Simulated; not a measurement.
# Dielectric response of Li2S (111) films

Aim: the electronic and static ε of antifluorite Li2S (111) from films of several thicknesses in a field.

Method: plane-wave DFT, PBE, built-in PAW, in the first sound run; inputs show where later runs differ.

**1. Set-up**

The cell holds 6 atoms: 4 Li and 2 S. Its edges and angles: a = 4.045 Å, b = 4.045 Å, c = 22.954 Å, α = 90.0°, β = 90.0°, γ = 120.0°. It derives from Li2S (antifluorite Li2S). Vacuum lies along c.

**2. Relaxation, 6 atoms, units 2**

The structure is relaxed first, because levels and dipoles at a surface follow the positions of the outer atoms.

Contents of input.yaml:

```yaml
crystal:
  lattice:
    - [4.04465079, 0.0, 0.0]
    - [-2.02232539, 3.50277033, 0.0]
    - [0.0, 0.0, 22.9536653096]
  atoms:
    - { symbol: Li, position: [0.66666667, 0.33333333, 0.392094242] }
    - { symbol: S, position: [0.33333333, 0.66666667, 0.428062828] }
    - { symbol: Li, position: [0.0, 0.0, 0.464031414] }
    - { symbol: Li, position: [0.33333333, 0.66666667, 0.535968586] }
    - { symbol: S, position: [0.0, 0.0, 0.571937172] }
    - { symbol: Li, position: [0.66666667, 0.33333333, 0.607905758] }
kpoints:
  mp_grid: { grid: [6, 6, 1] }
hamiltonian:
  xc: pbe
scf:
  occupations: { method: fixed }
  convergence: { dr2_threshold: 1.0e-09 }
efield:
  axis: 3
  dipole_correction: true
  ramp_position: 0.97
  ramp_width: 0.06
relax:
  f_tol: 0.003
  max_steps: 100
output:
  eigenvalues: true
  write_potential: true
  write_density: true
  volumetric_format: npy
```

Run with:

```bash
$ dft run input.yaml --threads 4 --pin off --max-ram 6144MiB --backend cpu --events-out ev --progress --plain --runs-dir out
```

Numbers of over 12 decimals in the logs are rounded to 6 here.

What it wrote:

```text
Engine: dft, aarch64-unknown-linux-gnu
Pseudopotentials: kind: paw
Pseudopotential: Li, paw, valence charge 3, recommended cutoff 420 eV (normal), Li.paw
Pseudopotential: S, paw, valence charge 6, recommended cutoff 420 eV (normal), S.paw
Functional definition: PBE
  parameter kappa = 0.804
  parameter beta = 0.066725
  exchange = pbe_x(kappa = kappa, mu = beta*pi^2/3)
  correlation = pbe_c(beta = beta)
Crystal: 6 atoms, lattice volume = 325.196 Å³
Basis set: ecut = 420 eV, 6353 PW (Γ), exchange–correlation on 60×60×320 points (8 copies of the dense FFT grid, shifted against one another)
Bands: 18, of which v1, the nominal top of the filled ones, is band 12 counted from 1 (11 counted from 0)
Symmetry: 6 space group operations
k-points: 7 of 36 (time reversal used)
Non-local potential: Li, projectors of the file, l = 0: 3, l = 1: 2, l = 2: 1
Non-local potential: S, projectors of the file, l = 0: 2, l = 1: 2, l = 2: 2
PAW form: soft (Blöchl's): semilocal exchange-correlation on the pseudo side does not see the compensation charge
PAW one-centre angular grid: Li, 110 points (default); XC on 64 Gauss nodes
PAW one-centre angular grid: S, 110 points (default); XC on 64 Gauss nodes
Initial density: superposition of atomic densities (neutral atoms: chi_scale 0, normalization atom), corrected by the library's trained network
Initial wavefunctions: pseudopotential atomic-orbital guess
Functional: x = pbe(κ = 0.804, μ = 0.219515), c = pbe(β = 0.066725)
SCF iter   1: F=—  HF=-2630.350369 eV  |F-HF|=—  |Δ(HF+E_count)|=         —  Δρ=7.08e-4  dr2=1.24e-3  ethr=1.77e-3  p=0.000 e·Å  D=4.65e-15 V/Å  ΔV_dip=-0.00 eV  dr2_dipole=1.09e-8  V_vac-E_F(+/−)=4.12/4.12 eV  ⟨swp⟩=5.1  Hψ=587  notcnv=0  defer=23
efield: sawtooth ramp at fractional position 0.9700 (set: `efield.ramp_position`, or a place that a band, a saddle search or an elastic batch's reference lends), width 0.0600; the density the first Hamiltonian is built on has a dipole p = 0.000 e·Å; the dipole correction subtracts the counter field D = 4.65e-15 V/Å, which shifts the + side's vacuum level by -0.00 eV against the − side's; the planar-averaged density in the ramp window peaks in size at 4.6e-6 e/Å³
preconditioner: auto → none  [insulator: Δε(μ)=2.951 eV  Ē_g=8.722 eV  n_scr=12 (ndim 8)  ℏωp=8.2 eV  f_vac=0.652  ε∞_Penn≈1.9]
SCF iter   2: F=—  HF=-2630.350277 eV  |F-HF|=—  |Δ(HF+E_count)|=   9.23e-5  Δρ=3.18e-4  dr2=2.79e-4  ethr=5.18e-6  p=-0.000 e·Å  D=-5.52e-5 V/Å  ΔV_dip=0.00 eV  dr2_dipole=6.54e-8  V_vac-E_F(+/−)=4.11/4.11 eV  ⟨swp⟩=3.3  Hψ=282  notcnv=0  defer=27  κ⁻¹=1.0e0(r=1)
density mixer auto → broyden: gapped, with few screened modes (density of states about μ 0.01 of a free-electron gas's, 12 screened modes)
SCF iter   3: F=—  HF=-2630.350615 eV  |F-HF|=—  |Δ(HF+E_count)|=   3.38e-4  Δρ=1.25e-4  dr2=8.46e-5  ethr=1.16e-6  p=0.000 e·Å  D=1.00e-4 V/Å  ΔV_dip=-0.00 eV  dr2_dipole=1.73e-7  V_vac-E_F(+/−)=4.10/4.10 eV  ⟨swp⟩=2.7  Hψ=181  notcnv=0  defer=27  κ⁻¹=3.5e-1(r=2)
SCF iter   4: F=—  HF=-2630.350709 eV  |F-HF|=—  |Δ(HF+E_count)|=   9.42e-5  Δρ=3.67e-5  dr2=8.50e-6  ethr=3.52e-7  p=-0.000 e·Å  D=-6.97e-5 V/Å  ΔV_dip=0.00 eV  dr2_dipole=7.78e-8  V_vac-E_F(+/−)=4.10/4.10 eV  ⟨swp⟩=2.1  Hψ=181  notcnv=0  defer=28  κ⁻¹=4.1e-2(r=3)
SCF iter   5: F=—  HF=-2630.350716 eV  |F-HF|=—  |Δ(HF+E_count)|=   7.41e-6  Δρ=1.41e-5  dr2=7.30e-7  ethr=3.54e-8  p=0.000 e·Å  D=3.06e-5 V/Å  ΔV_dip=-0.00 eV  dr2_dipole=1.63e-8  V_vac-E_F(+/−)=4.09/4.09 eV  ⟨swp⟩=2.0  Hψ=164  notcnv=0  defer=27  κ⁻¹=2.4e-3(r=4)
SCF iter   6: F=—  HF=-2630.350736 eV  |F-HF|=—  |Δ(HF+E_count)|=   2.00e-5  Δρ=4.91e-6  dr2=1.79e-7  ethr=3.04e-9  p=-0.000 e·Å  D=-4.92e-5 V/Å  ΔV_dip=0.00 eV  dr2_dipole=4.09e-8  V_vac-E_F(+/−)=4.09/4.09 eV  ⟨swp⟩=2.0  Hψ=177  notcnv=0  defer=27  κ⁻¹=6.7e-4(r=5)
SCF iter   7: F=—  HF=-2630.350736 eV  |F-HF|=—  |Δ(HF+E_count)|=   8.20e-9  Δρ=2.74e-6  dr2=2.53e-8  ethr=7.47e-10  p=0.000 e·Å  D=1.10e-5 V/Å  ΔV_dip=-0.00 eV  dr2_dipole=2.05e-9  V_vac-E_F(+/−)=4.09/4.09 eV  ⟨swp⟩=2.0  Hψ=157  notcnv=0  defer=27  κ⁻¹=3.9e-5(r=6)
SCF iter   8: F=—  HF=-2630.350736 eV  |F-HF|=—  |Δ(HF+E_count)|=   3.07e-8  Δρ=5.86e-7  dr2=1.06e-9  ethr=1.05e-10  p=-0.000 e·Å  D=-1.42e-7 V/Å  ΔV_dip=0.00 eV  dr2_dipole=3.98e-13  V_vac-E_F(+/−)=4.09/4.09 eV  ⟨swp⟩=2.0  Hψ=173  notcnv=0  defer=27  κ⁻¹=1.1e-6(r=7)
iter 9 did not close the SCF: its close was put off until two iterations running show no level that it waits for move by more than its bar (scf_convergence_deferred on its scf_iter line)
SCF iter   9: F=-2630.350736 eV  HF=-2630.350736 eV  |F-HF|=4.42e-10  |Δ(HF+E_count)|=   1.35e-8  Δρ=7.06e-8  dr2=1.58e-11  ethr=4.17e-12  p=0.000 e·Å  D=3.61e-8 V/Å  ΔV_dip=-0.00 eV  dr2_dipole=5.92e-14  V_vac-E_F(+/−)=4.09/4.09 eV  ⟨swp⟩=17.6  Hψ=1111  notcnv=0  κ⁻¹=7.6e-8(r=8)
iter 10 did not close the SCF: its close was put off until two iterations running show no level that it waits for move by more than its bar (scf_convergence_deferred on its scf_iter line)
SCF iter  10: F=-2630.350736 eV  HF=-2630.350736 eV  |F-HF|=6.64e-11  |Δ(HF+E_count)|=  3.74e-10  Δρ=3.16e-8  dr2=2.81e-12  ethr=1.00e-12  p=0.000 e·Å  D=2.90e-9 V/Å  ΔV_dip=-0.00 eV  dr2_dipole=1.01e-16  V_vac-E_F(+/−)=4.09/4.09 eV  ⟨swp⟩=5.9  Hψ=591  notcnv=0  κ⁻¹=1.2e-8(r=8)
iter 11 did not close the SCF: its close was put off until two iterations running show no level that it waits for move by more than its bar (scf_convergence_deferred on its scf_iter line)
SCF iter  11: F=-2630.350736 eV  HF=-2630.350736 eV  |F-HF|=4.55e-13  |Δ(HF+E_count)|=  6.87e-11  Δρ=7.08e-9  dr2=2.03e-13  ethr=1.00e-12  p=-0.000 e·Å  D=-6.46e-9 V/Å  ΔV_dip=0.00 eV  dr2_dipole=9.21e-16  V_vac-E_F(+/−)=4.09/4.09 eV  ⟨swp⟩=4.9  Hψ=533  notcnv=0  κ⁻¹=1.7e-8(r=8)
iter 12 did not close the SCF: its close was put off until two iterations running show no level that it waits for move by more than its bar (scf_convergence_deferred on its scf_iter line)
SCF iter  12: F=-2630.350736 eV  HF=-2630.350736 eV  |F-HF|=2.27e-12  |Δ(HF+E_count)|=  9.09e-13  Δρ=1.70e-9  dr2=6.63e-15  ethr=1.00e-12  p=0.000 e·Å  D=1.48e-10 V/Å  ΔV_dip=-0.00 eV  dr2_dipole=6.93e-19  V_vac-E_F(+/−)=4.09/4.09 eV  ⟨swp⟩=3.0  Hψ=418  notcnv=0  κ⁻¹=1.0e-8(r=8)
SCF iter  13: F=-2630.350736 eV  HF=-2630.350736 eV  |F-HF|=2.27e-12  |Δ(HF+E_count)|=  9.09e-13  Δρ=8.47e-10  dr2=1.62e-15  ethr=1.00e-12  p=-0.000 e·Å  D=-1.10e-10 V/Å  ΔV_dip=0.00 eV  dr2_dipole=1.04e-19  V_vac-E_F(+/−)=4.09/4.09 eV  ⟨swp⟩=2.0  Hψ=321  notcnv=0
SCF 1 converged in 13 iterations: F = -2630.350736 eV  dr2 = 1.62e-15
[...]
SCF iter   4: F=—  HF=-2630.423425 eV  |F-HF|=—  |Δ(HF+E_count)|=   8.94e-7  Δρ=1.25e-5  dr2=4.09e-7  ethr=8.93e-8  p=-0.000 e·Å  D=-2.87e-6 V/Å  ΔV_dip=0.00 eV  dr2_dipole=5.61e-11  V_vac-E_F(+/−)=4.79/4.79 eV  ⟨swp⟩=2.1  Hψ=156  notcnv=0  defer=18  κ⁻¹=6.4e-3(r=3)
SCF iter   5: F=—  HF=-2630.423438 eV  |F-HF|=—  |Δ(HF+E_count)|=   1.30e-5  Δρ=5.01e-6  dr2=5.27e-8  ethr=1.71e-9  p=0.000 e·Å  D=1.40e-6 V/Å  ΔV_dip=-0.00 eV  dr2_dipole=9.44e-11  V_vac-E_F(+/−)=4.79/4.79 eV  ⟨swp⟩=2.1  Hψ=160  notcnv=0  defer=11  κ⁻¹=5.7e-4(r=4)
SCF iter   6: F=—  HF=-2630.423438 eV  |F-HF|=—  |Δ(HF+E_count)|=   3.81e-8  Δρ=9.98e-7  dr2=2.98e-9  ethr=2.20e-10  p=-0.000 e·Å  D=-4.83e-6 V/Å  ΔV_dip=0.00 eV  dr2_dipole=2.38e-10  V_vac-E_F(+/−)=4.79/4.79 eV  ⟨swp⟩=2.3  Hψ=182  notcnv=0  defer=11  κ⁻¹=2.3e-5(r=5)
SCF iter   7: F=—  HF=-2630.423438 eV  |F-HF|=—  |Δ(HF+E_count)|=   1.96e-9  Δρ=4.37e-7  dr2=1.71e-9  ethr=4.17e-12  p=0.000 e·Å  D=4.29e-6 V/Å  ΔV_dip=-0.00 eV  dr2_dipole=4.53e-10  V_vac-E_F(+/−)=4.79/4.79 eV  ⟨swp⟩=14.3  Hψ=820  notcnv=0  κ⁻¹=1.4e-5(r=6)
SCF iter   8: F=-2630.423438 eV  HF=-2630.423438 eV  |F-HF|=4.27e-11  |Δ(HF+E_count)|=  2.50e-11  Δρ=1.02e-7  dr2=3.15e-11  ethr=4.17e-12  p=-0.000 e·Å  D=-1.13e-6 V/Å  ΔV_dip=0.00 eV  dr2_dipole=2.45e-13  V_vac-E_F(+/−)=4.79/4.79 eV  ⟨swp⟩=7.3  Hψ=585  notcnv=0
SCF 3 converged in 8 iterations: F = -2630.423438 eV  dr2 = 3.15e-11
  greatest PAW one-centre occupation: 1.000 electrons in one spin orbital (limit 2), on the Li atom at site 5 (counted from 0), in its partial waves of l = 0
relax step   3: F+E_penalty+E_count = -2630.42343832 eV  Δ(F+E_penalty+E_count) = -1.764e-3 eV  max|allowed force component| = 1.646e-2 eV/Å  Δτ_max = 0.0216 Å  (8 SCF iters, accepted)
[...]
relax step   4: F+E_penalty+E_count = -2630.42356453 eV  Δ(F+E_penalty+E_count) = -1.262e-4 eV  max|allowed force component| = 4.299e-3 eV/Å  Δτ_max = 0.0060 Å  (6 SCF iters, accepted)
SCF iter   1: F=—  HF=-2630.423560 eV  |F-HF|=—  |Δ(HF+E_count)|=         —  Δρ=1.83e-5  dr2=6.05e-6  ethr=8.76e-7  p=0.000 e·Å  D=4.66e-6 V/Å  ΔV_dip=-0.00 eV  dr2_dipole=5.96e-10  V_vac-E_F(+/−)=4.78/4.78 eV  ⟨swp⟩=2.4  Hψ=292  notcnv=0  defer=24
efield: sawtooth ramp at fractional position 0.9700 (set: `efield.ramp_position`, or a place that a band, a saddle search or an elastic batch's reference lends), width 0.0600; the density the first Hamiltonian is built on has a dipole p = 0.000 e·Å; the dipole correction subtracts the counter field D = 4.66e-6 V/Å, which shifts the + side's vacuum level by -0.00 eV against the − side's; the planar-averaged density in the ramp window peaks in size at 7.2e-7 e/Å³
preconditioner: auto → none  [insulator: Δε(μ)=3.579 eV  Ē_g=9.200 eV  n_scr=12 (ndim 8)  ℏωp=8.2 eV  f_vac=0.658  ε∞_Penn≈1.8]
SCF iter   2: F=—  HF=-2630.423563 eV  |F-HF|=—  |Δ(HF+E_count)|=   3.40e-6  Δρ=1.40e-5  dr2=3.26e-6  ethr=2.52e-8  p=-0.000 e·Å  D=-8.21e-6 V/Å  ΔV_dip=0.00 eV  dr2_dipole=7.10e-10  V_vac-E_F(+/−)=4.78/4.78 eV  ⟨swp⟩=2.0  Hψ=224  notcnv=0  defer=9  κ⁻¹=1.0e0(r=1)
density mixer auto → broyden: gapped, with few screened modes (density of states about μ 0.00 of a free-electron gas's, 12 screened modes)
SCF iter   3: F=—  HF=-2630.423559 eV  |F-HF|=—  |Δ(HF+E_count)|=   3.82e-6  Δρ=4.44e-6  dr2=8.61e-8  ethr=1.36e-8  p=0.000 e·Å  D=9.51e-9 V/Å  ΔV_dip=-0.00 eV  dr2_dipole=4.45e-11  V_vac-E_F(+/−)=4.78/4.78 eV  ⟨swp⟩=2.0  Hψ=157  notcnv=0  defer=9  κ⁻¹=6.6e-3(r=2)
SCF iter   4: F=—  HF=-2630.423573 eV  |F-HF|=—  |Δ(HF+E_count)|=   1.39e-5  Δρ=9.66e-7  dr2=2.83e-9  ethr=3.59e-10  p=-0.000 e·Å  D=-5.33e-6 V/Å  ΔV_dip=0.00 eV  dr2_dipole=2.20e-10  V_vac-E_F(+/−)=4.78/4.78 eV  ⟨swp⟩=2.0  Hψ=167  notcnv=0  defer=9  κ⁻¹=3.2e-4(r=3)
SCF iter   5: F=—  HF=-2630.423573 eV  |F-HF|=—  |Δ(HF+E_count)|=   1.20e-9  Δρ=4.51e-7  dr2=1.45e-9  ethr=4.17e-12  p=0.000 e·Å  D=3.05e-6 V/Å  ΔV_dip=-0.00 eV  dr2_dipole=3.59e-10  V_vac-E_F(+/−)=4.78/4.78 eV  ⟨swp⟩=11.3  Hψ=736  notcnv=0  κ⁻¹=1.9e-4(r=4)
iter 6 did not close the SCF: its close was put off until two iterations running show no level that it waits for move by more than its bar (scf_convergence_deferred on its scf_iter line)
SCF iter   6: F=-2630.423573 eV  HF=-2630.423573 eV  |F-HF|=4.77e-11  |Δ(HF+E_count)|=  3.00e-11  Δρ=1.45e-7  dr2=5.96e-11  ethr=4.17e-12  p=-0.000 e·Å  D=-2.30e-6 V/Å  ΔV_dip=0.00 eV  dr2_dipole=6.51e-12  V_vac-E_F(+/−)=4.78/4.78 eV  ⟨swp⟩=7.3  Hψ=593  notcnv=0  κ⁻¹=1.4e-5(r=5)
SCF iter   7: F=-2630.423573 eV  HF=-2630.423573 eV  |F-HF|=6.37e-12  |Δ(HF+E_count)|=  5.37e-11  Δρ=4.31e-8  dr2=3.42e-12  ethr=1.00e-12  p=-0.000 e·Å  D=-1.64e-6 V/Å  ΔV_dip=0.00 eV  dr2_dipole=8.40e-15  V_vac-E_F(+/−)=4.78/4.78 eV  ⟨swp⟩=5.7  Hψ=598  notcnv=0
SCF 5 converged in 7 iterations: F = -2630.423573 eV  dr2 = 3.42e-12
relax step   5: F+E_penalty+E_count = -2630.42357325 eV  Δ(F+E_penalty+E_count) = -8.721e-6 eV  max|allowed force component| = 2.344e-4 eV/Å  Δτ_max = 0.0013 Å  (7 SCF iters, accepted)
SCF converged after 7 iterations
Stability not checked: this state was not tested for a lower state beside it, because the mixer in use, unlike msr1, does not test its closes by its own steps (another_mixer; see scf.mixing.algorithm and scf.lower_state_search)
Free energy (F): -2630.423573 eV
Harris-Foulkes:  -2630.423573 eV  (|F-HF|=6.37e-12)
Internal energy: -2630.423573 eV  (E = F + TS)
E sigma→0 (E₀):  -2630.423573 eV
Fermi energy:    -2.773963 eV
Dipole field:    D = -0.000002 V/Å  (p = -0.000003 e·Å, saw-weighted, corrected)
Work function:   Φ+ = 4.7801 eV   Φ− = 4.7801 eV
Levels:          The Fermi level and band energies are counted from a zero that moves with the ramp; work functions are not
--- Per-component energies (eV) ---
  E_band       = -475.189053
  E_kinetic    = 303.487895
  E_local      = -8355.896032  (includes V_loc(G=0)·N_el)
  E_nonlocal   = -76.286150
  E_hartree    = 3973.768732
  E_xc         = -239.423439
  E_vxc        = -233.097276  (∫ρ·V_xc dr)
  E_paw        = -1284.910935  (= ΣΔE_a)
  E_vpaw       = -60.935021  (= ΣTr[D̂ρ^β])
  E_aug_tail   = 0.000062  (compensation charges beyond the density's cutoff)
  E_efield     = 0.000000  (sawtooth field / dipole correction)
  E_vefield    = 0.000000  (∫n·V_field dr)
  E_ewald      = 3048.836294
  E_smearing   = -0.000000  (= −TS)
  E_closure    = 0.000000  (closes the sum)
  Σ components = -2630.423573   (vs F -2630.423573, Δ=0.00e0)
--- Forces (eV/Å), atoms counted from 1 ---
  atom   1  Li     0.00000000     0.00000000     0.00006807
  atom   2  S      0.00000000     0.00000000    -0.00023440
  atom   3  Li     0.00000000    -0.00000000     0.00015694
  atom   4  Li     0.00000000     0.00000000    -0.00012777
  atom   5  S     -0.00000000    -0.00000000     0.00019854
  atom   6  Li    -0.00000000    -0.00000000    -0.00006121
  max |Σ_I F_I| component: 1.56e-7 eV/Å
--- Band table (eV; the first three rows and the last of 7) ---
  k-point 0: bands = [... 8 lower, -3.0121, -3.0121, -2.7740, -2.7740, 0.8058, 1.2629, 2.0739, 2.6160, ... 2 higher]
  k-point 1: bands = [... 8 lower, -3.3908, -3.2748, -3.1627, -2.9441, 1.2131, 1.4748, 2.4431, 2.8146, ... 2 higher]
  k-point 2: bands = [... 8 lower, -4.0103, -3.6877, -3.2671, -3.1257, 1.6064, 2.1454, 2.4355, 3.3252, ... 2 higher]
  k-point 6: bands = [... 8 lower, -4.6234, -4.1099, -3.4059, -3.4059, 2.1849, 3.5457, 3.5457, 3.6179, ... 2 higher]
--- Relaxed structure (5 steps of the walk, 5 accepted, 0 SCFs on fresh bases) ---
  F+E_penalty+E_count = -2630.42357325 eV   max|allowed force component| = 2.344e-4 eV/Å
  atoms:
    - { symbol: Li, position: [0.666667, 0.333333, 0.399650] }
    - { symbol: S, position: [0.333333, 0.666667, 0.427196] }
    - { symbol: Li, position: [2.6641194286681514e-19, -2.6641194286681216e-19, 0.465300] }
    - { symbol: Li, position: [0.333333, 0.666667, 0.534700] }
    - { symbol: S, position: [1.8208330256535916e-19, -1.8208330256535598e-19, 0.572804] }
    - { symbol: Li, position: [0.666667, 0.333333, 0.600350] }
```

Run time: 6.4 s. Hardware: 4 threads of Arm Neoverse V2, shared host; peak memory 0.53 GiB; 24 s of CPU time.

Relaxation path:

| step | energy less that of the first step (eV) | largest force component (eV/Å) |
| --- | --- | --- |
| 1 | 0.0000 | 0.3907 |
| 2 | -0.0709 | 0.0502 |
| 3 | -0.0727 | 0.0165 |
| 4 | -0.0728 | 0.0043 |
| 5 | -0.0728 | 0.0002 |

Forces are held to the 6 operations that the run works with; a distortion that breaks them can't arise in this run.

The atoms that moved most (Å):

```csv
atom,dx,dy,dz,length
Li6,0.000,0.000,-0.173,0.173
Li1,0.000,0.000,0.173,0.173
Li4,0.000,0.000,-0.029,0.029
Li3,0.000,0.000,0.029,0.029
S5,0.000,0.000,0.020,0.020
S2,0.000,0.000,-0.020,0.020
```

Final coordinates:

```xyz
6
Lattice="4.0447 0.0000 0.0000 -2.0223 3.5028 0.0000 0.0000 0.0000 22.9537" Properties=species:S:1:pos:R:3
Li    2.0223    1.1676    9.1734
S     0.0000    2.3352    9.8057
Li    0.0000    0.0000   10.6803
Li    0.0000    2.3352   12.2733
S     0.0000    0.0000   13.1480
Li    2.0223    1.1676   13.7802
```

This step gave:

```yaml
gap_on_the_k_mesh: 3.580 eV
dipole_along_the_normal: -3.11e-6 e·Å
ionisation_energy_upper_face: 4.780 eV
electron_affinity_upper_face: 1.200 eV
```

Running mean over 3.302 Å of the planar mean; the ramp of the sawtooth is left out. Table of electron's electrostatic potential energy less the highest filled level by z:

```csv
z (Å),electron's electrostatic potential energy less the highest filled level (eV)
3.5,4.78
4.0,4.78
4.5,4.78
5.0,4.78
5.5,4.77
6.0,4.76
6.5,4.71
7.0,4.54
7.5,3.88
8.0,2.59
8.5,1.30
9.0,0.259
9.5,-0.317
10.0,-0.546
10.5,-0.715
11.0,-0.676
11.5,-0.575
12.0,-0.689
12.5,-0.704
13.0,-0.530
13.5,-0.282
14.0,0.335
14.5,1.41
15.0,2.72
15.5,3.98
16.0,4.56
16.5,4.72
17.0,4.76
17.5,4.78
18.0,4.78
18.5,4.78
19.0,4.78
19.5,4.78
```

The relaxation took 5 steps and lowered the energy by 0.073 eV; the largest force on the free atoms ends at 2.3e-4 eV/Å.

The gap is 3.58 eV, with the valence edge 4.78 eV and the conduction edge 1.20 eV under the upper vacuum level.

(Continued in part 2 of 5.)

[Logs are printed without paths, hosts, clocks, repeated set-up lines and the standing remarks that a program may print on its own settings, such as how far it seeks lower states.]

[Hosts, paths, dates, database ids (printed as entryN), source tags and the programs' standing remarks are cut or masked in the printed files.]

[Maps of the electrostatic potential energy from the program leave out the sawtooth potential of an applied field or a dipole correction, so their vacuum need not be flat; planar profiles and work functions include it.]
